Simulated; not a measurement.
# Calculated records

```cif
data_gase
_symmetry_space_group_name_H-M 'P 1'
_symmetry_Int_Tables_number 1
_cell_length_a 3.8170
_cell_length_b 3.8170
_cell_length_c 32.8000
_cell_angle_alpha 90.000
_cell_angle_beta 90.000
_cell_angle_gamma 120.000
_cell_volume 413.85
loop_
_atom_site_label
_atom_site_type_symbol
_atom_site_fract_x
_atom_site_fract_y
_atom_site_fract_z
_atom_site_occupancy
Ga1 Ga 0.33333 0.66667 0.53763 1
Ga2 Ga 0.33333 0.66667 0.46237 1
Se3 Se 0.66667 0.33333 0.57333 1
Se4 Se 0.66667 0.33333 0.42667 1
_calc_subject 'From HSE06 to G0W0: GaSe (GaSe-type monolayer)'
_calc_method 'G0W0 on HSE06, plane waves, PAW (and 1 further level or step)'
_calc_program 'unnamed code'
_calc_settings_of_one_run 'cutoff 420 eV, 6×6×1 k-mesh, default PAW, empty bands 503, screening cutoff 66 eV, screening contour deformation, QP bands (v2, c2)'
_calc_cost '2 runs, 2.6 min in all on 1 × NVIDIA H100 80GB HBM3 (shared by 6 runs) with 3 threads of AMD EPYC 7R13 (Zen 3), shared host (the runs of this entry)'
_calc_notes 'In doubt: masses and optical values from hybrid runs of this build are listed as unsure (in some of the runs), which bears on the screening that GW takes from such a start. Values taken over the cell’s volume include its vacuum. The structure was relaxed with PBE. Limits: coarse mesh for a sheet; no spin-orbit coupling. The differences hold parts that these runs do not separate: finite bands, cutoffs and mesh, points of the zone that were not corrected, the start of G0W0, spin-orbit coupling missing from it, static nuclei, no electron-hole attraction, a cell that is not a measured one, and what each experiment reads as the gap. How much each gives is not known from the steps shown.'
_calc_hse06_gap_over_mesh_and_listed_points '2.677 eV, from k = (0.067, 0.067, 0.000) to k = Γ'
_calc_g0w0_hse06_gap_over_all_7_irreducible_mesh_points '3.759 eV, from k = (0.000, 0.167, 0.000) to k = Γ'
_calc_gw_settings '6×6×1 mesh, 503 empty bands, screening to 66 eV'
_calc_known_limits 'finite bands, screening cutoff and k mesh; no spin-orbit coupling in G0W0; d shells not analysed'
```

[Paths, hosts, dates, memory and timing lines, banners, echoed tables and standing remarks are left out of the program output.]

[Logs are printed without paths, hosts, clocks, repeated set-up lines and the standing remarks that a program may print on its own settings, such as how far it seeks lower states.]

[Runs of the session that timed out or met a known fault of the program may be left out.]

[Cells called generated may have been cut or substituted from an entry of the Crystallography Open Database or the Materials Project.]

[Hosts, paths, dates, database ids (printed as entryN), source tags and the programs' standing remarks are cut or masked in the printed files.]
